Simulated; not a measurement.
# Photoemission of amorphous ZrO2, part 3 of 7

How wide do site differences make the core lines of amorphous ZrO2?

DFT, PBEsol, plane-wave PAW, default files, scalar-relativistic.

So far. Step 3 (Dynamics at 3500 K): Beyond half the shortest lattice vector, 4.1 Å, g(r) counts periodic images.

## (4) Dynamics at 1925 K

A short run with the thermostat set to 1925 K, starting from rest and too brief to equilibrate, lets it settle further; the cutoff and mesh are cut down, since only a plausible structure is wanted.

File input.yaml:

```yaml
crystal:
  lattice:
    - [8.1976756588, 0.0, 0.0]
    - [0.0, 8.1976756588, 0.0]
    - [0.0, 0.0, 8.1976756588]
  atoms:
    - { symbol: Zr, position: [0.3810352221, 0.247937489, 0.5365402646] }
    - { symbol: Zr, position: [0.3358126548, 0.9037151929, 0.5686733349] }
    - { symbol: Zr, position: [0.9824895847, 0.4454851296, 0.9340920281] }
    - { symbol: Zr, position: [0.6584768417, 0.8702488069, 0.9330585239] }
    - { symbol: Zr, position: [0.9045236906, 0.7336088312, 0.5894061872] }
    - { symbol: Zr, position: [0.6423206941, 0.9045709372, 0.3240971728] }
    - { symbol: Zr, position: [0.4972473941, 0.540511253, 0.7632770238] }
    - { symbol: Zr, position: [0.8121394763, 0.4223464581, 0.3840914889] }
    - { symbol: Zr, position: [0.3368219976, 0.1646514185, 0.9759926581] }
    - { symbol: Zr, position: [0.7876494957, 0.1676471448, 0.6076964991] }
    - { symbol: Zr, position: [0.1004142939, 0.8370743726, -0.1334784825] }
    - { symbol: Zr, position: [0.3881549022, 0.6067378991, 0.1861765605] }
    - { symbol: Zr, position: [0.9403322275, 0.7483909545, 0.1780780016] }
    - { symbol: Zr, position: [0.0469664648, 0.0705643372, 0.2644056763] }
    - { symbol: O, position: [0.1401437544, 0.7752921821, 0.5574069366] }
    - { symbol: O, position: [0.4277997267, 0.4073967159, 0.9830464787] }
    - { symbol: O, position: [0.157557669, 0.6316386588, 0.1994819625] }
    - { symbol: O, position: [0.8674455989, -0.0252833189, 0.0847672711] }
    - { symbol: O, position: [0.1280540634, 0.5990685221, 0.8953713519] }
    - { symbol: O, position: [0.6371634609, 0.4106738038, 0.6300431085] }
    - { symbol: O, position: [0.165378178, 0.2308253319, 1.1182870467] }
    - { symbol: O, position: [1.1570281898, -0.1052486598, 0.1019345096] }
    - { symbol: O, position: [0.5238029501, 0.0823731638, 0.1135325288] }
    - { symbol: O, position: [0.3427833543, 0.8033767025, 0.79733544] }
    - { symbol: O, position: [0.7836723674, 0.1920338385, 0.3200526222] }
    - { symbol: O, position: [0.8867177194, 0.9338631173, 0.7647858169] }
    - { symbol: O, position: [0.3024296252, 0.4175583878, 0.6656177234] }
    - { symbol: O, position: [0.9550495196, 0.5011227685, 0.5548153571] }
    - { symbol: O, position: [0.5584622603, 1.0419908509, 0.5213974441] }
    - { symbol: O, position: [0.172909761, 0.0608110932, 0.7958399816] }
    - { symbol: O, position: [0.7749858722, 0.6840602042, 0.3587517549] }
    - { symbol: O, position: [0.5303040268, 0.7305769178, 1.060189706] }
    - { symbol: O, position: [-0.0967042344, 0.9341801694, 0.3961797398] }
    - { symbol: O, position: [-0.1844576082, 0.3229695893, 0.8027743673] }
    - { symbol: O, position: [1.004132576, 0.2486058243, 0.4961598219] }
    - { symbol: O, position: [0.4841279181, 0.715629661, 0.3724237843] }
    - { symbol: O, position: [0.2728868588, 0.0383293403, 0.396072563] }
    - { symbol: O, position: [0.5128074925, 0.2054905563, 0.7892957345] }
    - { symbol: O, position: [0.3992981149, 0.3938523807, 0.3383031645] }
    - { symbol: O, position: [0.8649440338, 0.6900872733, -0.0674259921] }
    - { symbol: O, position: [0.8941534411, 0.4803842383, 0.1548522093] }
    - { symbol: O, position: [0.5925282468, 0.8119867928, 0.7059480455] }
kpoints:
  mp_grid: { grid: [1, 1, 1] }
scf:
  occupations: { method: fermi_dirac, width: 0.1 }
  n_extra_bands: 27
hamiltonian:
  xc: pbesol
  pseudopotentials: { kind: paw }
output:
  forces: true
basis:
  ecutwfc: 320
md:
  timestep: 1.5
  n_steps: 120
  ensemble: nvt_langevin
  temperature: 1925
  seed: 2
```

Run with:

```bash
$ dft run input.yaml --threads 8 --pin off --max-ram 40960MiB --backend cuda --events-out ev --progress --plain --runs-dir out
```

Numbers of over 12 decimals in the logs are rounded to 6 here.

The program printed:

```text
[...]
Crystal: 42 atoms, lattice volume = 550.899 Å³
Basis set: ecut = 320 eV, 7123 PW (Γ), exchange–correlation on 96×96×96 points (8 copies of the dense FFT grid, shifted against one another)
Bands: 195, of which v1, the nominal top of the filled ones, is band 168 counted from 1 (167 counted from 0)
Symmetry: 1 space group operations
k-points: 1
[...]
SCF iter   1: F=—  HF=-73540.144933 eV  |F-HF|=—  |Δ(HF+E_count)|=         —  Δρ=2.53e-2  dr2=2.29e0  ethr=1.77e-3  ⟨swp⟩=5.0  Hψ=742  notcnv=0
[...]
SCF iter   2: F=—  HF=-73539.739284 eV  |F-HF|=—  |Δ(HF+E_count)|=   4.06e-1  Δρ=9.41e-3  dr2=4.90e-1  ethr=6.80e-4  ⟨swp⟩=2.0  Hψ=361  notcnv=0  defer=3
[...]
SCF iter  12: F=-73539.683627 eV  HF=-73539.683627 eV  |F-HF|=1.27e-8  |Δ(HF+E_count)|=   7.37e-8  Δρ=2.07e-6  dr2=3.23e-8  ethr=1.25e-11  ⟨swp⟩=3.0  Hψ=686  notcnv=0
SCF 1 converged in 12 iterations: F = -73539.683627 eV  dr2 = 3.23e-8
[...]
md step     0: t =     0.00 fs  T =     0.0 K  F+E_penalty+E_count = -73539.68362731 eV  E_kin = 0.000000 eV  (12 SCF iters)
[...]
SCF 2 converged in 8 iterations: F = -73539.876782 eV  dr2 = 9.48e-9
md step     1: t =     1.50 fs  T =   102.3 K  F+E_penalty+E_count = -73539.87678159 eV  E_kin = 0.555314 eV  (8 SCF iters)
[...]
md step     3: t =     4.50 fs  T =   441.4 K  F+E_penalty+E_count = -73541.18480056 eV  E_kin = 2.396055 eV  (10 SCF iters)
[... from here on, the SCF cycles and remarks between the steps are left out ...]
md step     5: t =     7.50 fs  T =   840.4 K  F+E_penalty+E_count = -73543.20011424 eV  E_kin = 4.562476 eV  (8 SCF iters)
md step     7: t =    10.50 fs  T =  1315.9 K  F+E_penalty+E_count = -73545.45328793 eV  E_kin = 7.143821 eV  (7 SCF iters)
md step     9: t =    13.50 fs  T =  1880.0 K  F+E_penalty+E_count = -73547.46995160 eV  E_kin = 10.206240 eV  (8 SCF iters)
md step    11: t =    16.50 fs  T =  2227.9 K  F+E_penalty+E_count = -73548.94186290 eV  E_kin = 12.095186 eV  (7 SCF iters)
md step    13: t =    19.50 fs  T =  2543.0 K  F+E_penalty+E_count = -73549.85400230 eV  E_kin = 13.806001 eV  (7 SCF iters)
md step    15: t =    22.50 fs  T =  2514.2 K  F+E_penalty+E_count = -73550.12936820 eV  E_kin = 13.649593 eV  (7 SCF iters)
md step    17: t =    25.50 fs  T =  2455.8 K  F+E_penalty+E_count = -73550.11386454 eV  E_kin = 13.332578 eV  (7 SCF iters)
md step    19: t =    28.50 fs  T =  2261.1 K  F+E_penalty+E_count = -73550.00978442 eV  E_kin = 12.275558 eV  (7 SCF iters)
md step    21: t =    31.50 fs  T =  2160.5 K  F+E_penalty+E_count = -73549.63631395 eV  E_kin = 11.728950 eV  (7 SCF iters)
md step    23: t =    34.50 fs  T =  2216.3 K  F+E_penalty+E_count = -73549.16563897 eV  E_kin = 12.032304 eV  (8 SCF iters)
md step    25: t =    37.50 fs  T =  2091.8 K  F+E_penalty+E_count = -73548.66939382 eV  E_kin = 11.356375 eV  (8 SCF iters)
md step    27: t =    40.50 fs  T =  2000.7 K  F+E_penalty+E_count = -73548.54658578 eV  E_kin = 10.861431 eV  (8 SCF iters)
md step    29: t =    43.50 fs  T =  2077.6 K  F+E_penalty+E_count = -73548.78343293 eV  E_kin = 11.279009 eV  (8 SCF iters)
md step    31: t =    46.50 fs  T =  2157.7 K  F+E_penalty+E_count = -73549.17669381 eV  E_kin = 11.714102 eV  (7 SCF iters)
md step    33: t =    49.50 fs  T =  2064.1 K  F+E_penalty+E_count = -73549.15434204 eV  E_kin = 11.205653 eV  (7 SCF iters)
md step    35: t =    52.50 fs  T =  2008.5 K  F+E_penalty+E_count = -73548.70864838 eV  E_kin = 10.903974 eV  (8 SCF iters)
md step    36: t =    54.00 fs  T =  1945.0 K  F+E_penalty+E_count = -73548.36066068 eV  E_kin = 10.559153 eV  (8 SCF iters)
md step    37: t =    55.50 fs  T =  1877.7 K  F+E_penalty+E_count = -73547.97824085 eV  E_kin = 10.193989 eV  (7 SCF iters)
md step    38: t =    57.00 fs  T =  1882.4 K  F+E_penalty+E_count = -73547.64246484 eV  E_kin = 10.219587 eV  (8 SCF iters)
md step    39: t =    58.50 fs  T =  1786.9 K  F+E_penalty+E_count = -73547.39576102 eV  E_kin = 9.700684 eV  (7 SCF iters)
md step    40: t =    60.00 fs  T =  1749.3 K  F+E_penalty+E_count = -73547.28685015 eV  E_kin = 9.496700 eV  (9 SCF iters)
md step    41: t =    61.50 fs  T =  1835.2 K  F+E_penalty+E_count = -73547.34920568 eV  E_kin = 9.963331 eV  (7 SCF iters)
md step    42: t =    63.00 fs  T =  1793.1 K  F+E_penalty+E_count = -73547.54548282 eV  E_kin = 9.734866 eV  (8 SCF iters)
md step    43: t =    64.50 fs  T =  1907.6 K  F+E_penalty+E_count = -73547.83112606 eV  E_kin = 10.356237 eV  (7 SCF iters)
md step    44: t =    66.00 fs  T =  1912.3 K  F+E_penalty+E_count = -73548.12888703 eV  E_kin = 10.381863 eV  (7 SCF iters)
md step    45: t =    67.50 fs  T =  1935.3 K  F+E_penalty+E_count = -73548.35845527 eV  E_kin = 10.506648 eV  (8 SCF iters)
md step    46: t =    69.00 fs  T =  1913.4 K  F+E_penalty+E_count = -73548.48397977 eV  E_kin = 10.387807 eV  (7 SCF iters)
md step    47: t =    70.50 fs  T =  1971.0 K  F+E_penalty+E_count = -73548.50695045 eV  E_kin = 10.700157 eV  (8 SCF iters)
md step    48: t =    72.00 fs  T =  1954.6 K  F+E_penalty+E_count = -73548.37081268 eV  E_kin = 10.611261 eV  (7 SCF iters)
md step    49: t =    73.50 fs  T =  1907.7 K  F+E_penalty+E_count = -73548.05564755 eV  E_kin = 10.356602 eV  (7 SCF iters)
md step    50: t =    75.00 fs  T =  1806.4 K  F+E_penalty+E_count = -73547.68199285 eV  E_kin = 9.806916 eV  (10 SCF iters)
md step    51: t =    76.50 fs  T =  1740.2 K  F+E_penalty+E_count = -73547.37649863 eV  E_kin = 9.447392 eV  (8 SCF iters)
md step    52: t =    78.00 fs  T =  1810.6 K  F+E_penalty+E_count = -73547.21386998 eV  E_kin = 9.829778 eV  (7 SCF iters)
md step    53: t =    79.50 fs  T =  1819.5 K  F+E_penalty+E_count = -73547.21817202 eV  E_kin = 9.878151 eV  (8 SCF iters)
[...]
SCF iter   1: F=—  HF=-73547.451991 eV  |F-HF|=—  |Δ(HF+E_count)|=         —  Δρ=5.45e-4  dr2=9.82e-4  ethr=3.32e-6  ⟨swp⟩=3.0  Hψ=599  notcnv=0  defer=1
[...]
SCF iter   2: F=—  HF=-73547.451758 eV  |F-HF|=—  |Δ(HF+E_count)|=   2.33e-4  Δρ=2.71e-4  dr2=2.02e-4  ethr=2.92e-7  ⟨swp⟩=2.0  Hψ=303  notcnv=0  defer=1
[...]
SCF iter   7: F=-73547.452743 eV  HF=-73547.452743 eV  |F-HF|=1.28e-8  |Δ(HF+E_count)|=   4.43e-8  Δρ=2.60e-6  dr2=4.06e-8  ethr=1.25e-11  ⟨swp⟩=4.0  Hψ=620  notcnv=0
SCF 55 converged in 7 iterations: F = -73547.452743 eV  dr2 = 4.06e-8
md step    54: t =    81.00 fs  T =  1862.4 K  F+E_penalty+E_count = -73547.45274262 eV  E_kin = 10.110896 eV  (7 SCF iters)
[...]
SCF i
```

Elapsed: 21 s, on 1 × NVIDIA GB200 with 8 threads of Arm Neoverse V2, shared host; peak memory 1 GiB; 42 s of CPU time.

Rows from the run:

```
time (fs)  T (K)  potential (meV/atom)
      0.0      0                   0.0
     12.0   1596                -162.5
     24.0   2562                -248.9
     36.0   2263                -219.4
     48.0   2106                -227.3
     60.0   1749                -181.0
     72.0   1955                -206.8
     84.0   1924                -209.2
     96.0   2317                -237.3
    108.0   2123                -215.6
    120.0   1981                -225.3
    132.0   2088                -212.6
    144.0   2053                -233.2
    156.0   2029                -211.0
    168.0   1934                -216.5
    180.0   1971                -234.5
```

Mean square displacement at the end: Zr 0.26 Å², O 0.57 Å².

From the last frames. Pair distribution g(r) against r; read off at these points:

```
r (Å)    O–O   O–Zr  Zr–Zr
 0.04      0      0      0
 0.25      0      0      0
 0.39      0      0      0
 0.61      0      0      0
 0.82      0      0      0
 1.04      0      0      0
 1.18      0      0      0
 1.40      0      0      0
 1.61      0      0      0
 1.83      0   1.34      0
 1.97      0   4.61      0
 2.19      0   3.05      0
 2.40   1.32   1.89      0
 2.55   1.83  0.992      0
 2.62   2.33   1.05      0
 2.76   1.69  0.281  0.409
 2.98  0.990  0.308   1.23
 3.19   1.76  0.383   1.61
 3.34   1.23  0.315   2.17
 3.55  0.850  0.634   2.60
 3.77  0.770  0.701   2.47
 3.91  0.701  0.905  0.969
 4.12  0.997  0.951   1.19
 4.34  0.962   1.52  0.621
 4.41   1.09   1.82   1.20
 4.55  0.874   1.11  0.488
 4.70   1.06   1.79   1.02
 4.91  0.888   1.14  0.775
 5.13   1.13   1.24  0.800
 5.20   1.41   1.37  0.807
 5.34   1.12  0.908  0.655
 5.49  0.938   1.00  0.647
 5.56   1.30  0.763   1.56
 5.70  0.899  0.695  0.551
```

Beyond half the shortest lattice vector, 4.1 Å, g(r) counts periodic images.

This step gave:

```yaml
free_energy: -73549.5327 eV
energy_at_zero_smearing: -73549.5325 eV
gap_by_band_count: 1.986 eV
```

(Part 3 of 7 ends here.)

[Logs are printed without paths, hosts, clocks, repeated set-up lines and the standing remarks that a program may print on its own settings, such as how far it seeks lower states.]

[Hosts, paths, dates, database ids (printed as entryN), source tags and the programs' standing remarks are cut or masked in the printed files.]

[Maps of the electrostatic potential energy from the program leave out the sawtooth potential of an applied field or a dipole correction, so their vacuum need not be flat; work functions include it.]
